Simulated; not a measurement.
**Simulated STM of Au(533)**

Aim: Tersoff-Hamann images and vacuum spectra of Au(533).

Program: an electronic-structure code. Level of theory: plane-wave DFT, PBE, built-in PAW, in the first sound run; inputs show where later runs differ. Results are calculated unless marked as measured.

### 1. Set-up

The cell holds 11 atoms: 11 Au. Its edges and angles: a = 2.885 Å, b = 9.568 Å, c = 23.222 Å, α = 90.0°, β = 90.0°, γ = 98.7°. Vacuum lies along c.

As a file:

```cif
data_structure
_symmetry_space_group_name_H-M 'P 1'
_symmetry_Int_Tables_number 1
_cell_length_a 2.8850
_cell_length_b 9.5684
_cell_length_c 23.2219
_cell_angle_alpha 90.000
_cell_angle_beta 90.000
_cell_angle_gamma 98.671
_cell_volume 633.71
loop_
_atom_site_label
_atom_site_type_symbol
_atom_site_fract_x
_atom_site_fract_y
_atom_site_fract_z
_atom_site_occupancy
Au1 Au 0.11628 0.23256 0.36603 1
Au2 Au 0.48837 0.97674 0.39283 1
Au3 Au 0.86047 0.72093 0.41962 1
Au4 Au 0.23256 0.46512 0.44641 1
Au5 Au 0.60465 0.20930 0.47321 1
Au6 Au 0.97674 0.95349 0.50000 1
Au7 Au 0.34884 0.69767 0.52679 1
Au8 Au 0.72093 0.44186 0.55359 1
Au9 Au 0.09302 0.18605 0.58038 1
Au10 Au 0.46512 0.93023 0.60717 1
Au11 Au 0.83721 0.67442 0.63397 1
```

### 2. Relaxing the slab

The structure is relaxed first, because levels and dipoles at a surface follow the positions of the outer atoms.

input.yaml reads:

```yaml
crystal:
  lattice:
    - [2.88499567, 0.0, 0.0]
    - [-1.44249783, 9.45909087, 0.0]
    - [0.0, 0.0, 23.2219416696]
  atoms:
    - { symbol: Au, position: [0.11627907, 0.23255814, 0.3660331303] }
    - { symbol: Au, position: [0.48837209, 0.97674419, 0.3928265042] }
    - { symbol: Au, position: [0.86046512, 0.72093023, 0.4196198782] }
    - { symbol: Au, position: [0.23255814, 0.46511628, 0.4464132521] }
    - { symbol: Au, position: [0.60465116, 0.20930233, 0.4732066261] }
    - { symbol: Au, position: [0.97674419, 0.95348837, 0.5] }
    - { symbol: Au, position: [0.34883721, 0.69767442, 0.5267933739] }
    - { symbol: Au, position: [0.72093023, 0.44186047, 0.5535867479] }
    - { symbol: Au, position: [0.09302326, 0.18604651, 0.5803801218] }
    - { symbol: Au, position: [0.46511628, 0.93023256, 0.6071734958] }
    - { symbol: Au, position: [0.8372093, 0.6744186, 0.6339668697] }
kpoints:
  mp_grid: { grid: [10, 3, 1] }
hamiltonian:
  xc: pbe
scf:
  occupations: { method: fermi_dirac, width: 0.1 }
  convergence: { dr2_threshold: 1.0e-08 }
efield:
  axis: 3
  dipole_correction: true
  ramp_position: 0.97
  ramp_width: 0.06
relax:
  f_tol: 0.015
  max_steps: 90
  constraints: [{ sites: [0, 1, 2] }]
output:
  write_potential: true
  write_density: true
  volumetric_format: npy
```

The run is started by

```sh
$ dft run input.yaml --threads 4 --pin off --max-ram 12288MiB --backend cpu --events-out ev --progress --plain --runs-dir out
```

Numbers of over 12 decimals in the logs are rounded to 6 here.

The program printed:

```text
Warning: crystal.symmetry: narrowed to the stabiliser of the k-point mesh — unitary ops 2 → 1; excluded 1 operation that carries a point of the 10×3×1 mesh (shift [0, 0, 0]) off the mesh (the run samples exactly the mesh kpoints.mp_grid names, as under crystal.symmetry.detect: false, and its converged state has the mesh's symmetry, not the crystal's; ε∞, the Born charges and the force constants of a linear response (`dielectric:` by the response, `phonons.method: dfpt`) are averaged over those of the crystal's operations that the state keeps within a tolerance, where `mesh_tensors`, `unaveraged_element` or `gamma_mean_max_change_ev_ang2` stands beside them; [rest of the remark cut]
Engine: dft, aarch64-unknown-linux-gnu
Pseudopotentials: kind: paw
Pseudopotential: Au, paw, valence charge 19, recommended cutoff 420 eV (normal), Au.paw
Functional definition: PBE
  parameter kappa = 0.804
  parameter beta = 0.066725
  exchange = pbe_x(kappa = kappa, mu = beta*pi^2/3)
  correlation = pbe_c(beta = beta)
Crystal: 11 atoms, lattice volume = 633.714 Å³
Basis set: ecut = 420 eV, 12355 PW (Γ), exchange–correlation on 40×128×320 points (8 copies of the dense FFT grid, shifted against one another)
Bands: 126, of which v1, the nominal top of the filled ones, is band 105 counted from 1 (104 counted from 0)
Symmetry: 1 space group operations
k-points: 16 of 30 (time reversal used)
Non-local potential: Au, projectors of the file, l = 0: 3, l = 1: 2, l = 2: 2, l = 3: 1
PAW form: soft (Blöchl's): semilocal exchange-correlation on the pseudo side does not see the compensation charge
PAW one-centre angular grid: Au, 590 points (default); XC on 64 Gauss nodes
Initial density: superposition of atomic densities (neutral atoms: chi_scale 0, normalization atom), corrected by the library's trained network
Initial wavefunctions: pseudopotential atomic-orbital guess
Functional: x = pbe(κ = 0.804, μ = 0.219515), c = pbe(β = 0.066725)
SCF iter   1: F=—  HF=-144639.744971 eV  |F-HF|=—  |Δ(HF+E_count)|=         —  Δρ=2.09e-3  dr2=2.17e-1  ethr=1.77e-3  p=-0.000 e·Å  D=-4.96e-10 V/Å  ΔV_dip=0.00 eV  dr2_dipole=4.22e-9  V_vac-E_F(+/−)=4.78/4.78 eV  ⟨swp⟩=7.8  Hψ=8601  notcnv=0  defer=118
efield: sawtooth ramp at fractional position 0.9700 (set: `efield.ramp_position`, or a place that a band, a saddle search or an elastic batch's reference lends), width 0.0600; the density the first Hamiltonian is built on has a dipole p = -0.000 e·Å; the dipole correction subtracts the counter field D = -4.96e-10 V/Å, which shifts the + side's vacuum level by +0.00 eV against the − side's; the planar-averaged density in the ramp window peaks in size at 2.9e-6 e/Å³
preconditioner: auto → LDOS  [metal: Δε(μ)=0.119 eV  Ē_g=8.539 eV  σ=0.100 eV  W_gap=0.29  n_scr=106 (ndim 8)  ℏωp=16.2 eV  f_vac=0.641  D(μ)=3.54/eV (n_scr^D=16)  β→1.0]
SCF iter   2: F=—  HF=-144639.767148 eV  |F-HF|=—  |Δ(HF+E_count)|=   2.22e-2  Δρ=2.40e-3  dr2=1.37e-1  ethr=1.04e-4  p=-0.000 e·Å  D=-4.04e-5 V/Å  ΔV_dip=0.00 eV  dr2_dipole=1.16e-7  V_vac-E_F(+/−)=5.20/5.20 eV  ⟨swp⟩=2.7  Hψ=4178  notcnv=0  defer=160
SCF iter   3: F=—  HF=-144639.742801 eV  |F-HF|=—  |Δ(HF+E_count)|=   2.43e-2  Δρ=4.71e-4  dr2=2.44e-3  ethr=6.56e-5  p=-0.000 e·Å  D=-4.64e-6 V/Å  ΔV_dip=0.00 eV  dr2_dipole=9.26e-11  V_vac-E_F(+/−)=5.11/5.11 eV  ⟨swp⟩=2.0  Hψ=2811  notcnv=0  defer=160
SCF iter   4: F=—  HF=-144639.742703 eV  |F-HF|=—  |Δ(HF+E_count)|=   9.83e-5  Δρ=1.04e-4  dr2=8.00e-5  ethr=1.17e-6  p=-0.000 e·Å  D=-8.28e-6 V/Å  ΔV_dip=0.00 eV  dr2_dipole=8.24e-9  V_vac-E_F(+/−)=5.12/5.11 eV  ⟨swp⟩=2.3  Hψ=3086  notcnv=0  defer=160
SCF iter   5: F=—  HF=-144639.742764 eV  |F-HF|=—  |Δ(HF+E_count)|=   6.07e-5  Δρ=3.20e-5  dr2=9.21e-6  ethr=3.83e-8  p=0.000 e·Å  D=3.72e-6 V/Å  ΔV_dip=-0.00 eV  dr2_dipole=3.04e-9  V_vac-E_F(+/−)=5.12/5.12 eV  ⟨swp⟩=2.9  Hψ=3948  notcnv=0  defer=160
SCF iter   6: F=—  HF=-144639.742843 eV  |F-HF|=—  |Δ(HF+E_count)|=   7.91e-5  Δρ=1.13e-5  dr2=1.08e-6  ethr=4.41e-9  p=-0.000 e·Å  D=-1.89e-6 V/Å  ΔV_dip=0.00 eV  dr2_dipole=5.98e-10  V_vac-E_F(+/−)=5.12/5.12 eV  ⟨swp⟩=2.9  Hψ=3594  notcnv=0  defer=151
SCF iter   7: F=—  HF=-144639.742844 eV  |F-HF|=—  |Δ(HF+E_count)|=   8.96e-7  Δρ=3.63e-6  dr2=8.97e-8  ethr=5.17e-10  p=0.000 e·Å  D=3.94e-7 V/Å  ΔV_dip=-0.00 eV  dr2_dipole=3.58e-11  V_vac-E_F(+/−)=5.12/5.12 eV  ⟨swp⟩=2.2  Hψ=2920  notcnv=0  defer=151
SCF iter   8: F=—  HF=-144639.742844 eV  |F-HF|=—  |Δ(HF+E_count)|=   1.24e-7  Δρ=1.06e-6  dr2=1.04e-8  ethr=4.78e-12  p=-0.000 e·Å  D=-8.56e-8 V/Å  ΔV_dip=0.00 eV  dr2_dipole=1.62e-12  V_vac-E_F(+/−)=5.12/5.12 eV  ⟨swp⟩=10.6  Hψ=14322  notcnv=0
SCF iter   9: F=-144639.742844 eV  HF=-144639.742844 eV  |F-HF|=2.49e-8  |Δ(HF+E_count)|=   1.10e-8  Δρ=3.74e-7  dr2=8.77e-10  ethr=4.78e-12  p=0.000 e·Å  D=4.52e-8 V/Å  ΔV_dip=-0.00 eV  dr2_dipole=2.31e-13  V_vac-E_F(+/−)=5.12/5.12 eV  ⟨swp⟩=9.1  Hψ=12620  notcnv=0
SCF 1 converged in 9 iterations: F = -144639.742844 eV  dr2 = 8.77e-10
  greatest PAW one-centre occupation: 1.000 electrons in one spin orbital (limit 2), on the Au atom at site 7 (counted from 0), in its partial waves of l = 0
relax step   1: F+E_penalty+E_count = -144639.74284375 eV  Δ(F+E_penalty+E_count) = +0.000e0 eV  max|allowed force component| = 8.357e-1 eV/Å  Δτ_max = 0.0000 Å  (9 SCF iters, accepted)
Initial density: handed on by an earlier stage of this run
Initial wavefunctions: those handed on with the density
iter 1 solved again at ethr=7.09e-5 eV; its pass at ethr=3.10e-3 eV (dr2=1.48e-1 eV) is discarded
SCF iter   1: F=—  HF=-144640.043707 eV  |F-HF|=—  |Δ(HF+E_count)|=         —  Δρ=5.02e-3  dr2=1.58e-1  ethr=7.09e-5  p=-0.000 e·Å  D=-2.30e-6 V/Å  ΔV_dip=0.00 eV  dr2_dipole=1.87e-3  V_vac-E_F(+/−)=5.17/5.17 eV  ⟨swp⟩=1.9  Hψ=8110  notcnv=0  defer=156
efield: sawtooth ramp at fractional position 0.9700 (set: `efield.ramp_position`, or a place that a band, a saddle search or an elastic batch's reference lends), width 0.0600; the density the first Hamiltonian is built on has a dipole p = -0.000 e·Å; the dipole correction subtracts the counter field D = -2.30e-6 V/Å, which shifts the + side's vacuum level by +0.00 eV against the − side's; the planar-averaged density in the ramp window peaks in size at 5.4e-6 e/Å³
preconditioner: auto → LDOS  [metal: Δε(μ)=0.056 eV  Ē_g=8.523 eV  σ=0.100 eV  W_gap=0.14  n_scr=106 (ndim 8)  ℏωp=16.2 eV  f_vac=0.636  D(μ)=3.40/eV (n_scr^D=16)  β→1.0]
[...]
SCF iter   9: F=-144640.064732 eV  HF=-144640.064732 eV  |F-HF|=1.13e-8  |Δ(HF+E_count)|=   3.92e-8  Δρ=6.56e-7  dr2=2.30e-9  ethr=4.78e-12  p=-0.002 e·Å  D=-4.83e-4 V/Å  ΔV_dip=0.01 eV  dr2_dipole=2.93e-11  V_vac-E_F(+/−)=5.19/5.18 eV  ⟨swp⟩=7.9  Hψ=14324  notcnv=0
SCF 3 converged in 9 iterations: F = -144640.064732 eV  dr2 = 2.30e-9
  greatest PAW one-centre occupation: 1.000 electrons in one spin orbital (limit 2), on the Au atom at site 4 (counted from 0), in its partial waves of l = 0
relax step   3: F+E_penalty+E_count = -144640.06473162 eV  Δ(F+E_penalty+E_count) = -5.564e-2 eV  max|allowed force component| = 9.443e-2 eV/Å  Δτ_max = 0.1549 Å  (9 SCF iters, accepted)
[...]
relax step   4: F+E_penalty+E_count = -144640.07481478 eV  Δ(F+E_penalty+E_count) = -1.008e-2 eV  max|allowed force component| = 4.216e-2 eV/Å  Δτ_max = 0.1161 Å  (9 SCF iters, accepted)
SCF iter   1: F=—  HF=-144640.077993 eV  |F-HF|=—  |Δ(HF+E_count)|=         —  Δρ=1.08e-3  dr2=6.12e-3  ethr=3.12e-5  p=-0.004 e·Å  D=-1.18e-3 V/Å  ΔV_dip=0.03 eV  dr2_dipole=5.56e-5  V_vac-E_F(+/−)=5.21/5.18 eV  ⟨swp⟩=3.1  Hψ=4518  notcnv=0  defer=168
efield: sawtooth ramp at fractional position 0.9700 (set: `efield.ramp_position`, or a place that a band, a saddle search or an elastic batch's reference lends), width 0.0600; the density the first Hamiltonian is built on has a dipole p = -0.004 e·Å; the dipole correction subtracts the counter field D = -1.18e-3 V/Å, which shifts the + side's vacuum level by +0.03 eV against the − side's; the planar-averaged density in the ramp window peaks in size at 1.0e-6 e/Å³
preconditioner: auto → LDOS  [metal: Δε(μ)=0.031 eV  Ē_g=8.489 eV  σ=0.100 eV  W_gap=0.08  n_scr=106 (ndim 8)  ℏωp=16.2 eV  f_vac=0.633  D(μ)=3.31/eV (n_scr^D=16)  β→1.0]
SCF iter   2: F=—  HF=-144640.077609 eV  |F-HF|=—  |Δ(HF+E_count)|=   3.84e-4  Δρ=6.63e-4  dr2=4.39e-3  ethr=2.93e-6  p=-0.003 e·Å  D=-9.48e-4 V/Å  ΔV_dip=0.02 eV  dr2_dipole=1.11e-5  V_vac-E_F(+/−)=5.21/5.19 eV  ⟨swp⟩=2.3  Hψ=3952  notcnv=0  defer=168
SCF iter   3: F=—  HF=-144640.076197 eV  |F-HF|=—  |Δ(HF+E_count)|=   1.41e-3  Δρ=1.28e-4  dr2=1.97e-4  ethr=2.10e-6  p=-0.002 e·Å  D=-6.89e-4 V/Å  ΔV_dip=0.02 eV  dr2_dipole=1.37e-5  V_vac-E_F(+/−)=5.20/5.19 eV  ⟨swp⟩=2.0  Hψ=3124  notcnv=0  defer=168
SCF iter   4: F=—  HF=-144640.076169 eV  |F-HF|=—  |Δ(HF+E_count)|=   2.81e-5  Δρ=4.00e-5  dr2=2.26e-5  ethr=9.45e-8  p=-0.003 e·Å  D=-8.76e-4 V/Å  ΔV_dip=0.02 eV  dr2_dipole=9.85e-8  V_vac-E_F(+/−)=5.21/5.19 eV  ⟨swp⟩=2.9  Hψ=3438  notcnv=0  defer=168
SCF iter   5: F=—  HF=-144640.076187 eV  |F-HF|=—  |Δ(HF+E_count)|=   1.77e-5  Δρ=1.17e-5  dr2=9.59e-7  ethr=1.08e-8  p=-0.003 e·Å  D=-8.54e-4 V/Å  ΔV_dip=0.02 eV  dr2_dipole=7.23e-8  V_vac-E_F(+/−)=5.21/5.19 eV  ⟨swp⟩=2.4  Hψ=3047  notcnv=0  defer=168
SCF iter   6: F=—  HF=-144640.076236 eV  |F-HF|=—  |Δ(HF+E_count)|=   4.88e-5  Δρ=3.77e-6  dr2=1.09e-7  ethr=4.59e-10  p=-0.003 e·Å  D=-8.66e-4 V/Å  ΔV_dip=0.02 eV  dr2_dipole=4.70e-9  V_vac-E_F(+/−)=5.21/5.19 eV  ⟨swp⟩=2.6  Hψ=3242  notcnv=0  defer=168
SCF iter   7: F=-144640.076236 eV  HF=-144640.076236 eV  |F-HF|=3.52e-8  |Δ(HF+E_count)|=   9.97e-8  Δρ=1.11e-6  dr2=8.60e-9  ethr=4.78e-12  p=-0.003 e·Å  D=-8.68e-4 V/Å  ΔV_dip=0.02 eV  dr2_dipole=9.67e-10  V_vac-E_F(+/−)=5.21/5.19 eV  ⟨swp⟩=8.5  Hψ=14497  notcnv=0
SCF 5 converged in 7 iterations: F = -144640.076236 eV  dr2 = 8.60e-9
relax step   5: F+E_penalty+E_count = -144640.07623582 eV  Δ(F+E_penalty+E_count) = -1.421e-3 eV  max|allowed force component| = 7.578e-3 eV/Å  Δτ_max = 0.0392 Å  (7 SCF iters, accepted)
NSCF: frozen V_eff on 16 k-points
the band table was solved once a step of the walk had ended and its energy, with any forces and stress, was formed, with the checks that follow a solve (11230 applications of the Hamiltonian). They found nothing against the state; the energy, forces and stress were not computed again (output.eigenvalues in the input reference)
WARN: The output density's exchange-correlation potential varies sharply where the density is thin. Do not read a vacuum level from v_tot or v_xc, or from such a field of the output density. On a cell that repeats whose density bears no net charge and no dipole along the vacuum's axis use v_es (v_loc + v_h of the components); under efield.dipole_correction with no amplitude use v_es + v_field, which holds any externa [...]
SCF converged after 7 iterations
Free energy (F): -144640.076236 eV
Harris-Foulkes:  -144640.076236 eV  (|F-HF|=3.52e-8)
Internal energy: -144639.967894 eV  (E = F + TS)
E sigma→0 (E₀):  -144640.022065 eV
Entropy (-TS):   -0.108342 eV (-9.849 meV/atom)
Fermi energy:    2.361760 eV
Dipole field:    D = -0.000891 V/Å  (p = -0.003122 e·Å, saw-weighted, corrected)
Work function:   Φ+ = 5.2064 eV   Φ− = 5.1857 eV
Levels:          The Fermi level and band energies are counted from a zero that moves with the ramp; work functions are not
--- Per-component energies (eV) ---
  E_band       = -5977.308920
  E_kinetic    = 6644.246286
  E_local      = -287899.081693  (includes V_loc(G=0)·N_el)
  E_nonlocal   = 818.156469
  E_hartree    = 140728.017860
  E_xc         = -2499.301770
  E_vxc        = -3014.872428  (∫ρ·V_xc dr)
  E_paw        = -106775.900110  (= ΣΔE_a)
  E_vpaw       = -3981.824706  (= ΣTr[D̂ρ^β])
  E_aug_tail   = 0.015768  (compensation charges beyond the density's cutoff)
  E_efield     = 0.000001  (sawtooth field / dipole correction)
  E_vefield    = 0.014942  (∫n·V_field dr)
  E_ewald      = 104343.879295
  E_smearing   = -0.108342  (= −TS)
  E_closure    = -0.000000  (closes the sum)
  Σ components = -144640.076236   (vs F -144640.076236, Δ=0.00e0)
--- Forces (eV/Å), atoms counted from 1 ---
  atom   1  Au     0.00025900    -0.38281824     0.20716335
  atom   2  Au    -0.00008017    -0.02769565    -0.01738097
  atom   3  Au    -0.00035615     0.42086457    -0.18719609
  atom   4  Au     0.00016228    -0.00287060    -0.00757754
  atom   5  Au     0.00001123    -0.00485281     0.00118049
  atom   6  Au     0.00011270     0.00011335    -0.00229796
  atom   7  Au    -0.00008056     0.00343257     0.00387823
  atom   8  Au    -0.00017085     0.00001783     0.00321474
  atom   9  Au    -0.00017105     0.00165643    -0.00158719
  atom  10  Au     0.00012928    -0.00532209     0.00080476
  atom  11  Au     0.00018439    -0.00248625    -0.00019262
  max |Σ_I F_I| component: 3.91e-5 eV/Å
--- Band table (eV; the first three rows and the last of 16) ---
  k-point 0: bands = [... 101 lower, 0.5446, 0.6114, 0.8496, 0.9536, 1.2532, 2.0659, 2.9221, 3.3384, ... 17 higher]
  k-point 1: bands = [... 101 lower, 0.5835, 0.8807, 0.9402, 1.0465, 1.4087, 1.7913, 1.9720, 3.0389, ... 17 higher]
  k-point 2: bands = [... 101 lower, 0.5805, 0.6591, 0.8464, 0.9755, 1.5542, 2.3847, 3.2103, 3.9107, ... 17 higher]
  k-point 15: bands = [... 101 lower, 2.7387, 3.3644, 3.5150, 3.6090, 3.7354, 4.1852, 4.9271, 5.0893, ... 17 higher]
--- Relaxed structure (5 steps of the walk, 5 accepted, 0 SCFs on fresh bases) ---
  F+E_penalty+E_count = -144640.07623582 eV   max|allowed force component| = 7.578e-3 eV/Å
  atoms:
    - { symbol: Au, position: [0.116279, 0.232558, 0.366033] }
    - { symbol: Au, position: [0.488372, 0.976744, 0.392827] }
    - { symbol: Au, position: [0.860465115, 0.720930, 0.419620] }
    - { symbol: Au, position: [0.236119, 0.470665, 0.435649] }
    - { symbol: Au, position: [0.614170, 0.227045, 0.477446] }
    - { symbol: Au, position: [0.978425, 0.956045, 0.504389] }
    - { symbol: Au, position: [0.341492, 0.681745, 0.527813] }
    - { symbol: Au, position: [0.720392, 0.440121, 0.572449] }
    - { symbol: Au, position: [0.096200, 0.189850, 0.589090] }
    - { symbol: Au, position: [0.474596, 0.946551, 0.617873] }
    - { symbol: Au, position: [0.849370, 0.696073, 0.634797] }
```

It took 3.1 min on 4 threads of Arm Neoverse V2, shared host; peak memory 2.1 GiB.

Step by step:

| step | energy less that of the first step (eV) | largest force component (eV/Å) |
| --- | --- | --- |
| 1 | 0.0000 | 0.8357 |
| 2 | -0.2662 | 0.2063 |
| 3 | -0.3219 | 0.0944 |
| 4 | -0.3320 | 0.0422 |
| 5 | -0.3334 | 0.0076 |

The atoms that moved most (Å):

| atom | dx | dy | dz | length |
| --- | --- | --- | --- | --- |
| Au8 | 0.001 | -0.016 | 0.438 | 0.438 |
| Au10 | 0.004 | 0.154 | 0.248 | 0.293 |
| Au4 | 0.002 | 0.052 | -0.250 | 0.255 |
| Au11 | 0.004 | 0.205 | 0.019 | 0.206 |
| Au9 | 0.004 | 0.036 | 0.202 | 0.205 |
| Au5 | 0.002 | 0.168 | 0.098 | 0.195 |
| Au7 | 0.002 | -0.151 | 0.024 | 0.153 |
| Au6 | 0.001 | 0.024 | 0.102 | 0.105 |

This step gave:

```yaml
energy_at_zero_smearing: -144640.0221 eV
work_function_upper_face: 5.206 eV
work_function_lower_face: 5.186 eV
dipole_along_the_normal: -0.003122 e·Å
step_between_the_vacuum_levels: 0.02070 eV
```

The relaxation took 5 steps and lowered the energy by 0.33 eV; the largest force on the free atoms ends at 0.0076 eV/Å.

The work function of the upper face is 5.21 eV.

[end of part 1 of 4]

[Logs are printed without paths, hosts, clocks, repeated set-up lines and the standing remarks that a program may print on its own settings, such as how far it seeks lower states.]

[Hosts, paths, dates, database ids (printed as entryN), source tags and the programs' standing remarks are cut or masked in the printed files.]
